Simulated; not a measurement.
# CdH2Se2 (built on the sites of a database entry of CdH2O2): phonons up a ladder of methods

Aim: how much do the phonons of CdH2Se2 (built on the sites of a database entry of CdH2O2) hang on the functional and the potentials, and what does each cost?

Method: DFT PBEsol, scalar-relativistic, plane waves, PAW, in the first sound run; inputs show where later runs differ.

The structure was built from a prototype and need not be the compound's stable phase.

### Step 1. Starting point

It takes space group P-3m1 (No. 164, trigonal). The conventional cell has a = 4.109 Å, b = 4.109 Å, c = 5.427 Å, α = 90.00°, β = 90.00°, γ = 120.00°. Nearest to Cd lie 6 Se at 2.71 Å. Nearest to H lie 1 Se at 1.13 Å. Se has 1 H at 1.13 Å and 3 Cd at 2.71 Å nearest. Farther neighbours and most contacts between anions are not listed.

### Step 2. Coarse relaxation

A rough relaxation comes first, because large forces or stress need no tight tolerances yet.

Input file input.yaml:

```yaml
crystal:
  lattice:
    - [4.10949, 0.0, 0.0]
    - [-2.05475, 3.55893, 0.0]
    - [0.0, 0.0, 5.42744]
  atoms:
    - { symbol: Cd, position: [0.0, 0.0, 0.0] }
    - { symbol: H, position: [0.66666667, 0.33333333, 0.55096072] }
    - { symbol: H, position: [0.33333333, 0.66666667, 0.44903928] }
    - { symbol: Se, position: [0.66666667, 0.33333333, 0.759372] }
    - { symbol: Se, position: [0.33333333, 0.66666667, 0.240628] }
kpoints:
  mp_grid: { grid: [6, 6, 4] }
hamiltonian:
  xc: pbesol
scf:
  occupations: { method: gaussian, width: 0.1 }
output:
  forces: true
  stress: true
  eigenvalues: true
relax:
  adjacent_minimum: "off"
  f_tol: 0.05
  max_steps: 80
  cell: { stress_tol: 0.5 }
```

Launch:

```
$ dft run input.yaml --threads 8 --pin off --max-ram 14336MiB --backend cpu --events-out ev --progress --plain --runs-dir out
```

Numbers of over 12 decimals in the logs are rounded to 6 here.

Log:

```text
The last accepted step is kept in <dir> (removed where the run ends without a failure and the disk answers)
Engine: dft, aarch64-unknown-linux-gnu
Pseudopotentials: kind: paw
Pseudopotential: Cd, paw, valence charge 20, recommended cutoff 420 eV (normal), Cd.paw
Pseudopotential: H, paw, valence charge 1, recommended cutoff 420 eV (normal), H.paw
[...]
cell:  # Å, volume = 94.8895 Å³
    - [4.310128, 3.027688673668436e-6, 4.122282071349907e-17]
    - [-2.155067, 3.732679, -2.061141035674954e-17]
    - [5.444329046757154e-17, 0, 5.898033]
  atoms:
    - { symbol: Cd, position: [0, 0, 1.0227870088155343e-18] }
    - { symbol: H, position: [0.666667, 0.333333, 0.529564] }
    - { symbol: H, position: [0.333333, 0.666667, 0.470436] }
    - { symbol: Se, position: [0.666667, 0.333333, 0.781774] }
    - { symbol: Se, position: [0.333333, 0.666667, 0.218226] }
[key lines of the parts left out:]
SCF converged after 7 iterations
Free energy (F): -19064.445396 eV
Fermi energy:    6.670926 eV
P = ⅓ Tr σ = 0.2253 GPa (2.253 kbar)
```

Wall time 4.2 s (8 threads of Arm Neoverse V2, shared host); peak memory 0.51 GiB; 26 s of CPU time.

Relaxation path:

```tsv
step	energy less that of the first step (eV)	largest force component (eV/Å)	pressure (GPa)	volume (Å³)
1	0.0000	17.1699	32.34	79.38
2	-4.0861	4.6773	7.01	91.50
3	-4.5245	1.7613	4.59	96.98
4	-4.7044	0.4158	-0.32	96.02
5	-4.7266	0.1166	0.35	94.18
6	-4.7308	0.0202	0.21	94.89
7*	-4.7393	0.0108	0.23	94.89
```

Relaxation steps marked * repeat the geometry before them on a plane-wave basis chosen anew for their cell, so energy and pressure can jump there.

Forces are held to the 12 operations that the run works with; a distortion that breaks them can't arise in this run.

```tsv
conventional cell, symmetrised	before	after	change
a (Å)	4.109	4.310	+4.9 %
b (Å)	4.109	4.310	+4.9 %
c (Å)	5.427	5.898	+8.7 %
volume (Å³/atom)	15.88	18.98	+19.5 %
```

The atoms that moved most (Å, as changes of fractional coordinates times the final cell):

```tsv
atom	dx	dy	dz	length
Se5	0.000	0.000	-0.132	0.132
Se4	0.000	0.000	0.132	0.132
H3	0.000	0.000	0.126	0.126
H2	0.000	0.000	-0.126	0.126
```

The relaxed structure:

```cif
data_structure
_symmetry_space_group_name_H-M 'P 1'
_symmetry_Int_Tables_number 1
_cell_length_a 4.3101
_cell_length_b 4.3101
_cell_length_c 5.8980
_cell_angle_alpha 90.000
_cell_angle_beta 90.000
_cell_angle_gamma 120.000
_cell_volume 94.89
loop_
_atom_site_label
_atom_site_type_symbol
_atom_site_fract_x
_atom_site_fract_y
_atom_site_fract_z
_atom_site_occupancy
Cd1 Cd 0.00000 0.00000 0.00000 1
H2 H 0.66667 0.33333 0.52956 1
H3 H 0.33333 0.66667 0.47044 1
Se4 Se 0.66667 0.33333 0.78177 1
Se5 Se 0.33333 0.66667 0.21823 1
```

A gap read on the k-mesh alone can miss the band edges.

This step gave:

```yaml
pressure: 0.2253 GPa
gap_on_the_k_mesh: 0.9443 eV
volume_per_atom: 18.98 Å³
direct_gap_on_mesh: 1.641 eV
```

In this step the volume went from 15.88 to 18.98 Å³/atom.

### Step 3. Bringing the structure to rest

Harmonic phonons are second derivatives at a point where the forces vanish, and they are wanted at zero stress, so atoms and cell are relaxed first.

Input file input.yaml:

```yaml
crystal:
  lattice:
    - [4.3101284224, 3.0277e-06, 0.0]
    - [-2.1550668333, 3.7326791936, 0.0]
    - [0.0, 0.0, 5.8980332075]
  atoms:
    - { symbol: Cd, position: [0.0, 0.0, 0.0] }
    - { symbol: H, position: [0.6666666667, 0.3333333333, 0.5295636451] }
    - { symbol: H, position: [0.3333333333, 0.6666666667, 0.4704363549] }
    - { symbol: Se, position: [0.6666666667, 0.3333333333, 0.7817738814] }
    - { symbol: Se, position: [0.3333333333, 0.6666666667, 0.2182261186] }
kpoints:
  mp_grid: { grid: [6, 6, 4] }
hamiltonian:
  xc: pbesol
scf:
  occupations: { method: gaussian, width: 0.02 }
output:
  forces: true
  stress: true
  eigenvalues: true
relax:
  adjacent_minimum: "off"
  f_tol: 0.005
  max_steps: 80
  cell: { stress_tol: 0.05 }
```

Log:

```text
[...]
Crystal: 5 atoms, lattice volume = 94.890 Å³
Basis set: ecut = 420 eV, 1861 PW (Γ), exchange–correlation on 60×60×80 points (8 copies of the dense FFT grid, shifted against one another)
Bands: 33, of which v1, the nominal top of the filled ones, is band 27 counted from 1 (26 counted from 0)
Symmetry: 12 space group operations
[...]
k-points: 24 of 144
[...]
cell:  # Å, volume = 95.5023 Å³
    - [4.323202, 3.0369041566128223e-6, 0]
    - [-2.161604, 3.744002, -4.715168601683558e-19]
    - [0, -7.450471779021451e-19, 5.900275]
  atoms:
    - { symbol: Cd, position: [0, 0, 0] }
    - { symbol: H, position: [0.666667, 0.333333, 0.530093] }
    - { symbol: H, position: [0.333333, 0.666667, 0.469907] }
    - { symbol: Se, position: [0.666667, 0.333333, 0.782330] }
    - { symbol: Se, position: [0.333333, 0.666667, 0.217670] }
[key lines of the parts left out:]
SCF converged after 5 iterations
Free energy (F): -19064.445854 eV
Fermi energy:    6.573532 eV
P = ⅓ Tr σ = -0.0031 GPa (-0.031 kbar)
```

Wall time 3.6 s (8 threads); peak memory 0.51 GiB.

The steps of the relaxation:

```tsv
step	energy less that of the first step (eV)	largest force component (eV/Å)	pressure (GPa)	volume (Å³)
1	0.0000	0.0108	0.23	94.89
2	0.0000	0.0126	-0.10	95.79
3	-0.0002	0.0071	0.02	95.54
4	-0.0003	0.0087	0.00	95.39
5	-0.0002	0.0023	0.00	95.50
6*	-0.0005	0.0024	0.00	95.50
```

Relaxation steps marked * repeat the geometry before them on a plane-wave basis chosen anew for their cell, so energy and pressure can jump there. Relaxation step 4 was tried and not accepted.

The run keeps the 12 symmetry operations that it works with, so distortions that break them were not tested.

```tsv
conventional cell, symmetrised	before	after	change
a (Å)	4.310	4.323	+0.3 %
b (Å)	4.310	4.323	+0.3 %
c (Å)	5.898	5.900	+0.0 %
volume (Å³/atom)	18.98	19.10	+0.6 %
```

The relaxed structure:

```xyz
5
Lattice="4.3232 0.0000 0.0000 -2.1616 3.7440 0.0000 0.0000 0.0000 5.9003" Properties=species:S:1:pos:R:3 pbc="T T T"
Cd    0.0000    0.0000    0.0000
H     2.1616    1.2480    3.1277
H     0.0000    2.4960    2.7726
Se    2.1616    1.2480    4.6160
Se    0.0000    2.4960    1.2843
```

Numbers from this step:

```
pressure           : -0.003090 GPa
gap on the k-mesh  : 0.9215 eV
volume per atom    : 19.10 Å³
direct gap on mesh : 1.625 eV
```

In this step the volume went from 18.98 to 19.10 Å³/atom.

### Step 4. Tight relaxation

Phonons need a cell at rest on their own settings, so the relaxation is repeated with tight tolerances on forces and stress on the k mesh and occupations of the first response run.

Input file input.yaml:

```yaml
crystal:
  lattice:
    - [4.323202381, 3.0369e-06, 0.0]
    - [-2.1616038205, 3.7440015692, 0.0]
    - [0.0, 0.0, 5.9002750055]
  atoms:
    - { symbol: Cd, position: [0.0, 0.0, 0.0] }
    - { symbol: H, position: [0.6666666667, 0.3333333333, 0.5300927479] }
    - { symbol: H, position: [0.3333333333, 0.6666666667, 0.4699072521] }
    - { symbol: Se, position: [0.6666666667, 0.3333333333, 0.7823298459] }
    - { symbol: Se, position: [0.3333333333, 0.6666666667, 0.2176701541] }
kpoints:
  mp_grid: { grid: [6, 6, 4] }
hamiltonian:
  xc: pbesol
scf:
  occupations: { method: fixed }
output:
  forces: true
  stress: true
  eigenvalues: true
relax:
  adjacent_minimum: "off"
  f_tol: 0.001
  max_steps: 60
  cell: { stress_tol: 0.01 }
```

Log:

```text
[...]
Crystal: 5 atoms, lattice volume = 95.502 Å³
Basis set: ecut = 420 eV, 1873 PW (Γ), exchange–correlation on 60×60×80 points (8 copies of the dense FFT grid, shifted against one another)
Bands: 33, of which v1, the nominal top of the filled ones, is band 27 counted from 1 (26 counted from 0)
Symmetry: 12 space group operations
[...]
k-points: 24 of 144
[...]
cell:  # Å, volume = 95.4975 Å³
    - [4.323203, 3.0368814497962898e-6, 0]
    - [-2.161604, 3.744002, 0]
    - [0, 0, 5.899976]
  atoms:
    - { symbol: Cd, position: [0, 0, 0] }
    - { symbol: H, position: [0.666667, 0.333333, 0.530072] }
    - { symbol: H, position: [0.333333, 0.666667, 0.469928] }
    - { symbol: Se, position: [0.666667, 0.333333, 0.782306] }
    - { symbol: Se, position: [0.333333, 0.666667, 0.217694] }
[key lines of the parts left out:]
SCF converged after 5 iterations
Free energy (F): -19064.445854 eV
Fermi energy:    6.113095 eV
P = ⅓ Tr σ = -0.0012 GPa (-0.012 kbar)
```

It took 2.5 s on 8 threads; peak memory 0.5 GiB; 16 s of CPU time.

Little changed from the start: no atom moved by 0.005 Å and no cell edge by 0.1 %.

This step gave:

```yaml
pressure: -0.001229 GPa
gap_on_the_k_mesh: 0.9216 eV
```

The largest force component left is 0.32 meV/Å and the pressure is -0.001 GPa, within the tolerances set. The cell now holds 19.10 Å³/atom.

### Step 5. Phonons at this level, cutoff 420 eV, task phonons by linear response

Phonons at the base level, against which the other rungs are read.

Input file input.yaml:

```yaml
crystal:
  lattice:
    - [4.3232027255, 3.0369e-06, 0.0]
    - [-2.1616039927, 3.7440018675, 0.0]
    - [0.0, 0.0, 5.8999755183]
  atoms:
    - { symbol: Cd, position: [0.0, 0.0, 0.0] }
    - { symbol: H, position: [0.6666666667, 0.3333333333, 0.5300719403] }
    - { symbol: H, position: [0.3333333333, 0.6666666667, 0.4699280597] }
    - { symbol: Se, position: [0.6666666667, 0.3333333333, 0.7823062573] }
    - { symbol: Se, position: [0.3333333333, 0.6666666667, 0.2176937427] }
kpoints:
  mp_grid: { grid: [6, 6, 4] }
hamiltonian:
  xc: pbesol
scf:
  occupations: { method: fixed }
output:
  eigenvalues: true
phonons:
  method: dfpt
  dielectric: true
  rigid_motions: translations
```

Log:

```text
[...]
Crystal: 5 atoms, lattice volume = 95.498 Å³
Basis set: ecut = 420 eV, 1873 PW (Γ), exchange–correlation on 60×60×80 points (8 copies of the dense FFT grid, shifted against one another)
Bands: 33, of which v1, the nominal top of the filled ones, is band 27 counted from 1 (26 counted from 0)
Symmetry: 12 space group operations
k-points: 47 of 144 (irreducible under 2 space group operations, time reversal used)
[...]
SCF iter   1: F=—  HF=-19064.452465 eV  |F-HF|=—  |Δ(HF+E_count)|=         —  Δρ=5.37e-3  dr2=2.35e-2  ethr=1.77e-3  ⟨swp⟩=4.8  Hψ=5125  notcnv=0  defer=176
[...]
SCF iter  10: F=-19064.445854 eV  HF=-19064.445854 eV  |F-HF|=1.82e-11  |Δ(HF+E_count)|=   1.15e-9  Δρ=2.07e-7  dr2=4.74e-11  ethr=1.00e-12  ⟨swp⟩=12.9  Hψ=9820  notcnv=0
SCF 1 converged in 10 iterations: F = -19064.445854 eV  dr2 = 4.74e-11
  Residual-converged pass: ⟨swp⟩=1.2  Hψ=1753  notcnv=0  max |occ|·‖R‖ = 7.0e-9 eV (tolerance 1.0e-8 eV)  dr2=4.74e-11  dr2_onsite=5.72e-12  max |Δocc| = 0.0e0
[...]
DFPT response loops at Γ: preconditioner auto → Resta (q_TF=auto, 2.481 Å⁻¹)  ε∞=8.1 (no band partly filled); β = 1.00, the filter's whole step (`scf.mixing.beta` (0.50) is not read by the response loops at its default; to damp them type it under 1.00, their step now; it binds the ground state too); Broyden in place of MSR1
── the response to a field inside a basis, on 10×10×6 k-points: an SCF that follows is theirs, and a resumed run solves both again ──
Bands: 28, of which v1, the nominal top of the filled ones, is band 27 counted from 1 (26 counted from 0)
k-points: 165 of 600 (irreducible under 4 space group operations)
[...]
Eigensolver: Dense (165 Hₖ)
SCF iter   1: F=—  HF=-19064.426441 eV  |F-HF|=—  |Δ(HF+E_count)|=         —  Δρ=1.94e-4  dr2=1.38e-5  ethr=1.00e-1
[...]
SCF iter   4: F=-19064.426449 eV  HF=-19064.426448 eV  |F-HF|=6.95e-8  |Δ(HF+E_count)|=   1.66e-7  Δρ=6.66e-6  dr2=6.72e-8  ethr=8.25e-10
SCF 1 converged in 4 iterations: F = -19064.426449 eV  dr2 = 6.72e-8
[...]
WARN: field response: ε∞ stands inside a basis, on 10×10×6 points; the force constants stand on the 6×6×4 k-mesh, whose period is 9.99 times the interband length at k = (0.0000, 0.0000, 0.0000), direct gap 1.625 eV, under 14: take them and everything formed from them as unconverged, and compare with a denser kpoints.mp_grid
SCF converged after 10 iterations
Free energy (F): -19064.445854 eV
[...]
Internal energy: -19064.445854 eV  (E = F + TS)
E sigma→0 (E₀):  -19064.445854 eV
Fermi energy:    6.113097 eV
[...]
--- Band table (eV; the first three rows and the last of 47) ---
  k-point 0: bands = [... 23 lower, 5.3302, 5.3302, 5.4098, 5.4098, 7.0347, 8.3233, 11.7299, 12.0499, ... 2 higher]
  k-point 1: bands = [... 23 lower, 5.2169, 5.2169, 5.5529, 5.5529, 7.6015, 8.7030, 11.2308, 11.7477, ... 2 higher]
  k-point 2: bands = [... 23 lower, 5.1642, 5.1642, 5.6359, 5.6359, 8.4692, 9.2109, 9.8648, 11.5132, ... 2 higher]
  k-point 46: bands = [... 23 lower, 2.3687, 3.7756, 4.5096, 5.2973, 9.2746, 10.2381, 10.5520, 12.0891, ... 2 higher]
--- Phonons (Γ-DFPT): 6 representative perturbations + reference, on 47 of 144 k-points (Σ response iterations 24) ---
  k mesh reduced under 2 symmetry operations, with k and −k counted as one. Each operation leaves every solved perturbation unchanged. A smaller set is not considered because the run solves the response to a homogeneous field
  ASR residual: 3.494e-5 → 0.000e0 eV/Å²; symmetrization residual: 4.350e-4 eV/Å²
  ASR residual per site (eV/Å²): 3.49e-5 2.84e-5 2.84e-5 1.67e-5 1.67e-5
  Γ frequencies (cm⁻¹): 0.00 0.00 0.00 45.62 45.62 89.27 89.27 114.87 144.33 213.09 213.09 427.13 427.13 2238.64 2241.30
  ε∞ (high-frequency dielectric tensor):
        6.801483     0.000000     0.000000
       -0.000000     6.801483     0.000000
        0.000000     0.000000     5.112077
  ε⁰ (static dielectric tensor: ions relaxed, cell fixed):
       39.567680    -0.000000     0.000000
       -0.000000    39.567680    -0.000000
        0.000000    -0.000000     6.916973
  ε⁰ − ε∞ (ionic part):
       32.766197    -0.000000     0.000000
       -0.000000    32.766197    -0.000000
        0.000000    -0.000000     1.804896
  softest optical mode at Γ: 45.62 cm⁻¹; the repairs (sum rule, projections) moved no ω² at Γ by more than (42.05 cm⁻¹)²
  Born effective charges Z* (e; rows j = field, columns β = displacement):
    site 0:
         2.98905   -0.00000    0.00000
         0.00000    2.98905    0.00000
         0.00000    0.00000    1.74030
    site 1:
        -0.08961   -0.00000    0.00000
        -0.00000   -0.08961   -0.00000
         0.00000   -0.00000    0.11801
    site 2:
        -0.08961   -0.00000    0.00000
        -0.00000   -0.08961   -0.00000
         0.00000   -0.00000    0.11801
    site 3:
        -1.40492    0.00000   -0.00000
        -0.00000   -1.40492   -0.00000
        -0.00000   -0.00000   -0.98816
    site 4:
        -1.40492    0.00000   -0.00000
         0.00000   -1.40492   -0.00000
        -0.00000   -0.00000   -0.98816
  Z* charge neutrality: 1.962e-3 e pre-enforcement
  solved inside a basis spanned on kpoints, on 10×10×6 k-points, its susceptibility summed on 14×14×8: ε∞ is read to err by 2.5e-2, Z* by 2.3e-2 e (field_mesh: kpoints solves on kpoints); Z* is corrected for what the basis lacks
  optical modes at Γ without the LO–TO term, one row a degenerate level:
      ω (cm⁻¹)  modes    IR ((D/Å)²/amu)
         45.62      2             6.0775
         89.27      2             0.0000
        114.87      1             1.0643
        144.33      1             0.0000
        213.09      2             0.6314
        427.13      2             0.0000
       2238.64      1             0.7653
       2241.30      1             0.0000
  optical modes at Γ + LO–TO along q̂ = [1.0000, 0.0000, 0.0000]:
      ω (cm⁻¹)  modes    IR ((D/Å)²/amu)
         45.62      1             3.0387
         89.27      2             0.0000
        108.45      1             2.8354
        114.87      1             1.0643
        144.33      1             0.0000
        213.09      1             0.3157
        216.20      1             0.5190
        427.13      2             0.0000
[...]
optical modes at Γ + LO–TO along q̂ = [0.0000, 1.0000, 0.0000]:
      ω (cm⁻¹)  modes    IR ((D/Å)²/amu)
[...]
216.20      1             0.5190
        427.13      2             0.0000
       2238.64      1             0.7653
       2241.30      1             0.0000
  optical modes at Γ + LO–TO along q̂ = [0.0000, 0.0000, 1.0000]:
      ω (cm⁻¹)  modes    IR ((D/Å)²/amu)
         45.62      2             6.0775
         89.27      2             0.0000
        133.57      1             1.0628
        144.33      1             0.0000
        213.09      2             0.6314
        427.13      2             0.0000
       2239.38      1             0.7667
       2241.30      1             0.0000
```

The job ended after 46 s (8 threads; peak memory 1.6 GiB; 5.6 min of CPU time).

Numbers from this step:

| Quantity | Value |
| --- | --- |
| sum-rule residual before enforcement | 3.49e-5 eV/Å² |
| miss of the charge sum rule | 0.001962 e |
| estimated error of the dielectric tensor | 0.02487 |
| estimated error of the Born charges | 0.02309 e |
| point group | -3m |
| highest optical mode at the zone centre (no LO-TO term) | 2241 cm⁻¹ |
| lowest optical zone-centre mode | 45.62 cm⁻¹ |
| mean high-frequency dielectric constant | 6.238 |
| largest Born charge (third of the trace) | 2.573 e |
| mean static dielectric constant | 28.68 |
| top of the zone-centre spectrum with the field | 2241 cm⁻¹ |

Without the LO-TO term. Patterns of degenerate modes are one choice out of their space. Modes at Γ, with each element's share of the kinetic energy:

```tsv
mode	frequency (cm⁻¹)	symmetry	Cd %	H %	Se %
1	0.0	acoustic	41	1	58
2	0.0	acoustic	41	1	58
3	0.0	acoustic	41	1	58
4	45.6	Eu	41	36	22
5	45.6	Eu	41	36	22
6	89.3	Eg	0	2	98
7	89.3	Eg	0	2	98
8	114.9	A2u	59	0	41
9	144.3	A1g	0	1	99
10	213.1	Eu	18	63	20
11	213.1	Eu	18	63	20
12	427.1	Eg	0	98	2
13	427.1	Eg	0	98	2
14	2238.6	A2u	0	99	1
15	2241.3	A1g	0	99	1
```

Displacements in mode 5 (45.6 cm⁻¹), the largest set to 1:
```
Cd1  0.01  0.14  0.00
H2  -0.04 -1.00  0.00
H3  -0.04 -1.00  0.00
Se4  0.00 -0.09  0.00
Se5  0.00 -0.09  0.00
```

Displacements in mode 10 (213.1 cm⁻¹), the largest set to 1:
```
Cd1  0.00  0.07  0.00
H2   0.02  1.00  0.00
H3   0.02  1.00  0.00
Se4  0.00 -0.06  0.00
Se5  0.00 -0.06  0.00
```

Optical modes at the zone centre, without and with the macroscopic field of the longitudinal modes; each column is sorted by frequency, so a row need not hold one and the same mode. Modes with and without the field, by row:

```tsv
rank among optical modes	no field (cm⁻¹)	q along (1, 0, 0) (cm⁻¹)	q along (0, 0, 1) (cm⁻¹)
1	45.6	45.6	45.6
2	45.6	89.3	45.6
3	89.3	89.3	89.3
4	89.3	108.5	89.3
5	114.9	114.9	133.6
6	144.3	144.3	144.3
7	213.1	213.1	213.1
8	213.1	216.2	213.1
9	427.1	427.1	427.1
10	427.1	427.1	427.1
11	2239	2239	2239
12	2241	2241	2241
```

High-frequency dielectric tensor:

```
6.80 0.00 0.00
0.00 6.80 0.00
0.00 0.00 5.11
```

Born charge (rows field, columns displacement) (e), principal values of the symmetric part by kind of site:

```tsv
atom	atoms with these values	low	middle	high	mean
Cd1	1	1.74	2.99	2.99	2.57
H2	2	-0.09	-0.09	0.12	-0.02
Se4	2	-1.40	-1.40	-0.99	-1.27
```

In full for Se4:

```
-1.40  0.00  0.00
 0.00 -1.40  0.00
 0.00  0.00 -0.99
```

Transverse modes. Lines of the infrared spectrum (strongest = 100):

```tsv
position (cm⁻¹)	label	relative intensity
46	Eu	100
89	Eg	0.0
115	A2u	18
144	A1g	0.0
213	Eu	10
427	Eg	0.0
2239	A2u	13
2241	A1g	0.0
```

Acoustic zeros apart, the lowest mode solved is real, 45.6 cm⁻¹.

The log warns of the k mesh: “the force constants stand on the 6×6×4 k-mesh, whose period is 9.99 times the interband length at k = (0.0000, 0.0000, 0.0000), direct gap 1.625 eV, under 14: take them and everything formed from them as unconverged”.

(Continued in part 2 of 3.)

[Logs are printed without paths, hosts, clocks, repeated set-up lines and the standing remarks that a program may print on its own settings, such as how far it seeks lower states.]

[Hosts, paths, dates, database ids (printed as entryN), source tags and the programs' standing remarks are cut or masked in the printed files.]
